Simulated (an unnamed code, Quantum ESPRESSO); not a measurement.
# Au(111), 4 layers, one monolayer of Cl on fcc sites: capacitance across a vacuum gap, part 3 of 6

Aim: potential against charge for Au(111), 4 layers, one monolayer of Cl on fcc sites facing a metal electrode, and the capacitance that follows.

Quantum ESPRESSO 7.5; plane-wave DFT, PBE, GBRV ultrasoft pseudopotentials; geometry by the unnamed code with PAW datasets.

So far. Step 3 (Self-consistent run: charge -0.0216 e): Inside the slab this potential holds the local part of the pseudopotentials, which can be repulsive at the nuclei; only its value in the vacuum has a meaning of its own. Step 3 (Self-consistent run: charge -0.0216 e): Gauss's law asks for a slope of 180.95 q/A = -0.542 eV/Å in the gap; the run gives -0.540.

## 4. Self-consistent run: charge -0.0108 e

The charge is stepped; where the run before has converged, its density is the start.

The input, q1.in:

```
&control
  prefix = 'q1'
  outdir = './out'
  pseudo_dir = './pseudo'
  calculation = 'scf'
  tprnfor = .true.
/
&system
  ibrav = 0
  nat = 5
  ntyp = 2
  ecutwfc = 40
  ecutrho = 200
  occupations = 'smearing'
  smearing = 'mv'
  degauss = 0.02
  assume_isolated = 'esm'
  esm_bc = 'bc3'
  tot_charge = -0.0108
/
&electrons
  conv_thr = 1e-08
  mixing_beta = 0.4
  electron_maxstep = 120
  mixing_mode = 'local-TF'
  startingpot = 'file'
/
ATOMIC_SPECIES
  Au  196.9666  au_pbe_v1.uspp.F.UPF
  Cl  35.4500  cl_pbe_v1.4.uspp.F.UPF
CELL_PARAMETERS angstrom
  2.88499566719813 0.00000000000000 0.00000000000000
  1.44249783359907 2.49847953760162 0.00000000000000
  0.00000000000000 0.00000000000000 25.06676729490000
ATOMIC_POSITIONS crystal
  Au  -0.000000000000 -0.000000000000 -0.149075787076
  Au  0.333333333333 0.333333333333 -0.055103194976
  Au  0.666666666667 0.666666666667 0.042691301239
  Au  -0.000000000000 -0.000000000000 0.140000573519
  Cl  0.333333333333 0.333333333333 0.240830737882
K_POINTS automatic
  12 12 1 0 0 0
```

Command:

```
$ cp -r out/q0.save out/q1.save
$ OMP_NUM_THREADS=1 mpirun -n 4 pw.x -nk 4 -in q1.in > q1.out
```

The program printed:

```text
[banner, memory and clock lines left out]
Program PWSCF v.7.5 starts
[...]
Message from routine setup:
[...]
number of electrons       =        51.01
     number of Kohn-Sham states=           31
     kinetic-energy cutoff     =      40.0000  Ry
     charge density cutoff     =     200.0000  Ry
[...]
number of k points=    19  Marzari-Vanderbilt smearing, width (Ry)=  0.0200
[...]
Dense  grid:    58353 G-vectors     FFT dimensions: (  25,  25, 216)
[...]
The initial density is read from file :
[...]
negative rho (up, down):  1.566E-02 0.000E+00
     Starting wfcs are   40 randomized atomic wfcs
[...]
negative rho (up, down):  1.489E-02 0.000E+00
[...]
estimated scf accuracy    <       1.62287202 Ry
[...]
negative rho (up, down):  1.536E-02 0.000E+00
[...]
estimated scf accuracy    <       0.27231342 Ry
[...]
negative rho (up, down):  1.629E-02 0.000E+00
[...]
estimated scf accuracy    <       0.00909192 Ry
[...]
negative rho (up, down):  1.642E-02 0.000E+00
[...]
estimated scf accuracy    <       0.00954159 Ry
[...]
negative rho (up, down):  1.538E-02 0.000E+00
[...]
estimated scf accuracy    <       0.00110296 Ry
[...]
negative rho (up, down):  1.549E-02 0.000E+00
[...]
estimated scf accuracy    <       0.00656111 Ry
[...]
negative rho (up, down):  1.542E-02 0.000E+00
[...]
estimated scf accuracy    <       0.00063172 Ry
[...]
negative rho (up, down):  1.543E-02 0.000E+00
[...]
estimated scf accuracy    <       0.00071837 Ry
[...]
negative rho (up, down):  1.543E-02 0.000E+00
[...]
estimated scf accuracy    <       0.00041383 Ry
[...]
negative rho (up, down):  1.549E-02 0.000E+00
[...]
estimated scf accuracy    <       0.00042825 Ry
[...]
negative rho (up, down):  1.567E-02 0.000E+00
[...]
estimated scf accuracy    <       0.00095900 Ry
[...]
negative rho (up, down):  1.567E-02 0.000E+00
[...]
estimated scf accuracy    <       0.00009098 Ry
[...]
negative rho (up, down):  1.565E-02 0.000E+00
[...]
estimated scf accuracy    <       0.00020537 Ry
[...]
negative rho (up, down):  1.568E-02 0.000E+00
[...]
estimated scf accuracy    <       0.00006094 Ry
[...]
negative rho (up, down):  1.566E-02 0.000E+00
[...]
estimated scf accuracy    <       0.00004842 Ry
[...]
negative rho (up, down):  1.566E-02 0.000E+00
[...]
estimated scf accuracy    <       0.00002510 Ry
[...]
negative rho (up, down):  1.565E-02 0.000E+00
[...]
estimated scf accuracy    <       0.00000122 Ry
[...]
negative rho (up, down):  1.568E-02 0.000E+00
[...]
estimated scf accuracy    <       0.00000287 Ry
[...]
negative rho (up, down):  1.568E-02 0.000E+00
[...]
estimated scf accuracy    <       0.00000302 Ry
[...]
negative rho (up, down):  1.568E-02 0.000E+00
[...]
estimated scf accuracy    <       0.00000176 Ry
[...]
negative rho (up, down):  1.569E-02 0.000E+00
[...]
estimated scf accuracy    <       0.00000189 Ry
[...]
negative rho (up, down):  1.568E-02 0.000E+00
[...]
estimated scf accuracy    <       0.00000256 Ry
[...]
negative rho (up, down):  1.566E-02 0.000E+00
[...]
estimated scf accuracy    <       0.00000289 Ry
[...]
negative rho (up, down):  1.567E-02 0.000E+00
[...]
estimated scf accuracy    <       0.00000428 Ry
[...]
negative rho (up, down):  1.567E-02 0.000E+00
[...]
estimated scf accuracy    <       0.00000400 Ry
[...]
negative rho (up, down):  1.567E-02 0.000E+00
[...]
estimated scf accuracy    <       0.00000415 Ry
[...]
negative rho (up, down):  1.566E-02 0.000E+00
[...]
estimated scf accuracy    <       0.00000360 Ry
[...]
negative rho (up, down):  1.566E-02 0.000E+00
[...]
estimated scf accuracy    <       0.00000325 Ry
[...]
negative rho (up, down):  1.566E-02 0.000E+00
[...]
estimated scf accuracy    <       0.00000274 Ry
[...]
negative rho (up, down):  1.566E-02 0.000E+00
[...]
estimated scf accuracy    <       0.00000240 Ry
[...]
negative rho (up, down):  1.566E-02 0.000E+00
[...]
estimated scf accuracy    <       0.00000209 Ry
[...]
negative rho (up, down):  1.567E-02 0.000E+00
[...]
estimated scf accuracy    <       0.00000196 Ry
[...]
negative rho (up, down):  1.567E-02 0.000E+00
[...]
estimated scf accuracy    <       0.00000084 Ry
[...]
negative rho (up, down):  1.570E-02 0.000E+00
[...]
estimated scf accuracy    <       0.00000060 Ry
[...]
negative rho (up, down):  1.570E-02 0.000E+00
[...]
estimated scf accuracy    <       0.00000094 Ry
[...]
negative rho (up, down):  1.570E-02 0.000E+00
[...]
estimated scf accuracy    <       0.00000024 Ry
[...]
negative rho (up, down):  1.570E-02 0.000E+00
[...]
estimated scf accuracy    <       0.00000021 Ry
[...]
negative rho (up, down):  1.570E-02 0.000E+00
[...]
estimated scf accuracy    <       0.00000024 Ry
[...]
negative rho (up, down):  1.570E-02 0.000E+00
[...]
estimated scf accuracy    <       0.00000027 Ry
[...]
negative rho (up, down):  1.570E-02 0.000E+00
[...]
estimated scf accuracy    <       0.00000015 Ry
[...]
negative rho (up, down):  1.569E-02 0.000E+00
[...]
estimated scf accuracy    <       0.00000006 Ry
[...]
negative rho (up, down):  1.569E-02 0.000E+00
[...]
estimated scf accuracy    <       0.00000043 Ry
[...]
negative rho (up, down):  1.568E-02 0.000E+00
[...]
estimated scf accuracy    <       0.00000003 Ry
[...]
negative rho (up, down):  1.568E-02 0.000E+00
[...]
estimated scf accuracy    <       0.00000001 Ry
[...]
negative rho (up, down):  1.568E-02 0.000E+00
[...]
the Fermi energy is    -5.2144 ev
!    total energy              =    -493.17249561 Ry
     estimated scf accuracy    <          3.4E-09 Ry
     smearing contrib. (-TS)   =       0.00018902 Ry
     internal energy E=F+TS    =    -493.17268463 Ry
[...]
one-electron contribution =  -47511.90209655 Ry
     hartree contribution      =   23778.89002218 Ry
     xc contribution           =    -258.31481434 Ry
     ewald contribution        =   23498.15420408 Ry
     convergence has been achieved in  45 iterations
     negative rho (up, down):  1.568E-02 0.000E+00
[...]
Total force =     0.029320     Total SCF correction =     0.000388
[...]
```

Read from the output:

| Property | Result |
| --- | --- |
| Fermi energy | -5.214 eV |
| vacuum line at the lower end of the cell, over the Fermi level | 5.239 eV |
| slope of the potential above | -0.2700 eV/Å |
| vacuum line at the upper end of the cell, over the Fermi level | 5.215 eV |

The electrode's potential over the Fermi level goes from 3.723 to 5.215 eV, the far face's from 5.240 to 5.239 eV.

## 5. Ground state

q2.in is the input of step 4 with these lines changed:

```diff
@@ -1,3 +1,3 @@
 &control
-  prefix = 'q1'
+  prefix = 'q2'
   outdir = './out'
@@ -18,3 +18,3 @@
   esm_bc = 'bc3'
-  tot_charge = -0.0108
+  tot_charge = 0.0
 /
```

Command:

```
$ cp -r out/q1.save out/q2.save
$ OMP_NUM_THREADS=1 mpirun -n 4 pw.x -nk 4 -in q2.in > q2.out
```

The program printed:

```text
[banner, memory and clock lines left out]
Program PWSCF v.7.5 starts
[...]
Message from routine setup:
[...]
number of electrons       =        51.00
     number of Kohn-Sham states=           31
     kinetic-energy cutoff     =      40.0000  Ry
     charge density cutoff     =     200.0000  Ry
[...]
number of k points=    19  Marzari-Vanderbilt smearing, width (Ry)=  0.0200
[...]
Dense  grid:    58353 G-vectors     FFT dimensions: (  25,  25, 216)
[...]
The initial density is read from file :
[...]
negative rho (up, down):  1.567E-02 0.000E+00
     Starting wfcs are   40 randomized atomic wfcs
[...]
negative rho (up, down):  1.489E-02 0.000E+00
[...]
estimated scf accuracy    <       1.64157111 Ry
[...]
negative rho (up, down):  1.537E-02 0.000E+00
[...]
estimated scf accuracy    <       0.26906929 Ry
[...]
negative rho (up, down):  1.630E-02 0.000E+00
[...]
estimated scf accuracy    <       0.00936702 Ry
[...]
negative rho (up, down):  1.641E-02 0.000E+00
[...]
estimated scf accuracy    <       0.01020785 Ry
[...]
negative rho (up, down):  1.540E-02 0.000E+00
[...]
estimated scf accuracy    <       0.00113769 Ry
[...]
negative rho (up, down):  1.551E-02 0.000E+00
[...]
estimated scf accuracy    <       0.00613694 Ry
[...]
negative rho (up, down):  1.544E-02 0.000E+00
[...]
estimated scf accuracy    <       0.00053176 Ry
[...]
negative rho (up, down):  1.544E-02 0.000E+00
[...]
estimated scf accuracy    <       0.00085466 Ry
[...]
negative rho (up, down):  1.544E-02 0.000E+00
[...]
estimated scf accuracy    <       0.00042936 Ry
[...]
negative rho (up, down):  1.554E-02 0.000E+00
[...]
estimated scf accuracy    <       0.00042906 Ry
[...]
negative rho (up, down):  1.568E-02 0.000E+00
[...]
estimated scf accuracy    <       0.00094073 Ry
[...]
negative rho (up, down):  1.569E-02 0.000E+00
[...]
estimated scf accuracy    <       0.00004952 Ry
[...]
negative rho (up, down):  1.568E-02 0.000E+00
[...]
estimated scf accuracy    <       0.00009701 Ry
[...]
negative rho (up, down):  1.569E-02 0.000E+00
[...]
estimated scf accuracy    <       0.00002308 Ry
[...]
negative rho (up, down):  1.567E-02 0.000E+00
[...]
estimated scf accuracy    <       0.00004757 Ry
[...]
negative rho (up, down):  1.564E-02 0.000E+00
[...]
estimated scf accuracy    <       0.00000961 Ry
[...]
negative rho (up, down):  1.564E-02 0.000E+00
[...]
estimated scf accuracy    <       0.00000158 Ry
[...]
negative rho (up, down):  1.566E-02 0.000E+00
[...]
estimated scf accuracy    <       0.00000377 Ry
[...]
negative rho (up, down):  1.567E-02 0.000E+00
[...]
estimated scf accuracy    <       0.00000427 Ry
[...]
negative rho (up, down):  1.567E-02 0.000E+00
[...]
estimated scf accuracy    <       0.00000449 Ry
[...]
negative rho (up, down):  1.567E-02 0.000E+00
[...]
estimated scf accuracy    <       0.00000448 Ry
[...]
negative rho (up, down):  1.568E-02 0.000E+00
[...]
estimated scf accuracy    <       0.00000456 Ry
[...]
negative rho (up, down):  1.568E-02 0.000E+00
[...]
estimated scf accuracy    <       0.00000460 Ry
[...]
negative rho (up, down):  1.567E-02 0.000E+00
[...]
estimated scf accuracy    <       0.00000503 Ry
[...]
negative rho (up, down):  1.569E-02 0.000E+00
[...]
estimated scf accuracy    <       0.00000378 Ry
[...]
negative rho (up, down):  1.562E-02 0.000E+00
[...]
estimated scf accuracy    <       0.00000449 Ry
[...]
negative rho (up, down):  1.563E-02 0.000E+00
[...]
estimated scf accuracy    <       0.00000180 Ry
[...]
negative rho (up, down):  1.564E-02 0.000E+00
[...]
estimated scf accuracy    <       0.00000062 Ry
[...]
negative rho (up, down):  1.566E-02 0.000E+00
[...]
estimated scf accuracy    <       0.00000024 Ry
[...]
negative rho (up, down):  1.568E-02 0.000E+00
[...]
estimated scf accuracy    <       0.00000043 Ry
[...]
negative rho (up, down):  1.568E-02 0.000E+00
[...]
estimated scf accuracy    <       0.00000004 Ry
[...]
negative rho (up, down):  1.569E-02 0.000E+00
[...]
the Fermi energy is    -6.7150 ev
!    total energy              =    -493.16776073 Ry
     estimated scf accuracy    <          8.2E-09 Ry
     smearing contrib. (-TS)   =       0.00017298 Ry
     internal energy E=F+TS    =    -493.16793371 Ry
[...]
one-electron contribution =  -47506.29408000 Ry
     hartree contribution      =   23773.27905637 Ry
     xc contribution           =    -258.30711417 Ry
     ewald contribution        =   23498.15420408 Ry
     convergence has been achieved in  32 iterations
     negative rho (up, down):  1.569E-02 0.000E+00
[...]
Total force =     0.029306     Total SCF correction =     0.000431
[...]
```

This step gave:

```
Fermi energy                                                   : -6.715 eV
vacuum line at the lower end of the cell, over the Fermi level : 5.240 eV
slope of the potential above                                   : -3.64e-5 eV/Å
vacuum line at the upper end of the cell, over the Fermi level : 6.715 eV
```

The run needed 32 iterations to bring the estimated error under 1e-08 Ry.

The electrode's potential over the Fermi level goes from 5.215 to 6.715 eV, the far face's from 5.239 to 5.240 eV.

## 6. SCF with pw.x: charge 0.0108 e

q3.in is the input of step 5 with these lines changed:

```diff
@@ -1,3 +1,3 @@
 &control
-  prefix = 'q2'
+  prefix = 'q3'
   outdir = './out'
@@ -18,3 +18,3 @@
   esm_bc = 'bc3'
-  tot_charge = 0.0
+  tot_charge = 0.0108
 /
```

Command:

```
$ cp -r out/q2.save out/q3.save
$ OMP_NUM_THREADS=1 mpirun -n 4 pw.x -nk 4 -in q3.in > q3.out
```

The program printed:

```text
[banner, memory and clock lines left out]
Program PWSCF v.7.5 starts
[...]
Message from routine setup:
[...]
number of electrons       =        50.99
     number of Kohn-Sham states=           31
     kinetic-energy cutoff     =      40.0000  Ry
     charge density cutoff     =     200.0000  Ry
[...]
number of k points=    19  Marzari-Vanderbilt smearing, width (Ry)=  0.0200
[...]
Dense  grid:    58353 G-vectors     FFT dimensions: (  25,  25, 216)
[...]
The initial density is read from file :
[...]
negative rho (up, down):  1.568E-02 0.000E+00
     Starting wfcs are   40 randomized atomic wfcs
[...]
negative rho (up, down):  1.489E-02 0.000E+00
[...]
estimated scf accuracy    <       1.65791248 Ry
[...]
negative rho (up, down):  1.537E-02 0.000E+00
[...]
estimated scf accuracy    <       0.26599039 Ry
[...]
negative rho (up, down):  1.632E-02 0.000E+00
[...]
estimated scf accuracy    <       0.00933463 Ry
[...]
negative rho (up, down):  1.642E-02 0.000E+00
[...]
estimated scf accuracy    <       0.01104392 Ry
[...]
negative rho (up, down):  1.542E-02 0.000E+00
[...]
estimated scf accuracy    <       0.00109258 Ry
[...]
negative rho (up, down):  1.552E-02 0.000E+00
[...]
estimated scf accuracy    <       0.00556408 Ry
[...]
negative rho (up, down):  1.545E-02 0.000E+00
[...]
estimated scf accuracy    <       0.00048241 Ry
[...]
negative rho (up, down):  1.545E-02 0.000E+00
[...]
estimated scf accuracy    <       0.00092617 Ry
[...]
negative rho (up, down):  1.544E-02 0.000E+00
[...]
estimated scf accuracy    <       0.00048195 Ry
[...]
negative rho (up, down):  1.559E-02 0.000E+00
[...]
estimated scf accuracy    <       0.00049131 Ry
[...]
negative rho (up, down):  1.570E-02 0.000E+00
[...]
estimated scf accuracy    <       0.00101844 Ry
[...]
negative rho (up, down):  1.570E-02 0.000E+00
[...]
estimated scf accuracy    <       0.00006599 Ry
[...]
negative rho (up, down):  1.568E-02 0.000E+00
[...]
estimated scf accuracy    <       0.00009258 Ry
[...]
negative rho (up, down):  1.568E-02 0.000E+00
[...]
estimated scf accuracy    <       0.00002160 Ry
[...]
negative rho (up, down):  1.566E-02 0.000E+00
[...]
estimated scf accuracy    <       0.00003369 Ry
[...]
negative rho (up, down):  1.564E-02 0.000E+00
[...]
estimated scf accuracy    <       0.00000686 Ry
[...]
negative rho (up, down):  1.565E-02 0.000E+00
[...]
estimated scf accuracy    <       0.00000312 Ry
[...]
negative rho (up, down):  1.564E-02 0.000E+00
[...]
estimated scf accuracy    <       0.00000191 Ry
[...]
negative rho (up, down):  1.565E-02 0.000E+00
[...]
estimated scf accuracy    <       0.00000222 Ry
[...]
negative rho (up, down):  1.565E-02 0.000E+00
[...]
estimated scf accuracy    <       0.00000150 Ry
[...]
negative rho (up, down):  1.568E-02 0.000E+00
[...]
estimated scf accuracy    <       0.00000090 Ry
[...]
negative rho (up, down):  1.568E-02 0.000E+00
[...]
estimated scf accuracy    <       0.00000077 Ry
[...]
negative rho (up, down):  1.569E-02 0.000E+00
[...]
estimated scf accuracy    <       0.00000002 Ry
[...]
negative rho (up, down):  1.569E-02 0.000E+00
[...]
estimated scf accuracy    <       0.00000002 Ry
[...]
negative rho (up, down):  1.569E-02 0.000E+00
[...]
estimated scf accuracy    <       0.00000001 Ry
[...]
negative rho (up, down):  1.570E-02 0.000E+00
[...]
the Fermi energy is    -8.2194 ev
!    total energy              =    -493.16183444 Ry
     estimated scf accuracy    <          4.6E-09 Ry
     smearing contrib. (-TS)   =       0.00015211 Ry
     internal energy E=F+TS    =    -493.16198655 Ry
[...]
one-electron contribution =  -47500.68457625 Ry
     hartree contribution      =   23767.66765733 Ry
     xc contribution           =    -258.29927171 Ry
     ewald contribution        =   23498.15420408 Ry
     convergence has been achieved in  26 iterations
     negative rho (up, down):  1.570E-02 0.000E+00
[...]
Total force =     0.029456     Total SCF correction =     0.000314
[...]
```

This step gave:

| Quantity | Value |
| --- | --- |
| Fermi energy | -8.219 eV |
| vacuum line at the lower end of the cell, over the Fermi level | 5.246 eV |
| slope of the potential above | 0.2699 eV/Å |
| vacuum line at the upper end of the cell, over the Fermi level | 8.219 eV |

The electrode's potential over the Fermi level goes from 6.715 to 8.219 eV, the far face's from 5.240 to 5.246 eV.

(Part 3 of 6 ends here.)

[Logs are printed without paths, hosts, clocks, repeated set-up lines and the standing remarks that a program may print on its own settings, such as how far it seeks lower states.]

[Hosts, paths, dates, database ids (printed as entryN), source tags and the programs' standing remarks are cut or masked in the printed files.]

[Maps of the electrostatic potential energy from the unnamed code leave out the sawtooth potential of an applied field or a dipole correction, so their vacuum need not be flat; planar profiles and work functions include it.]
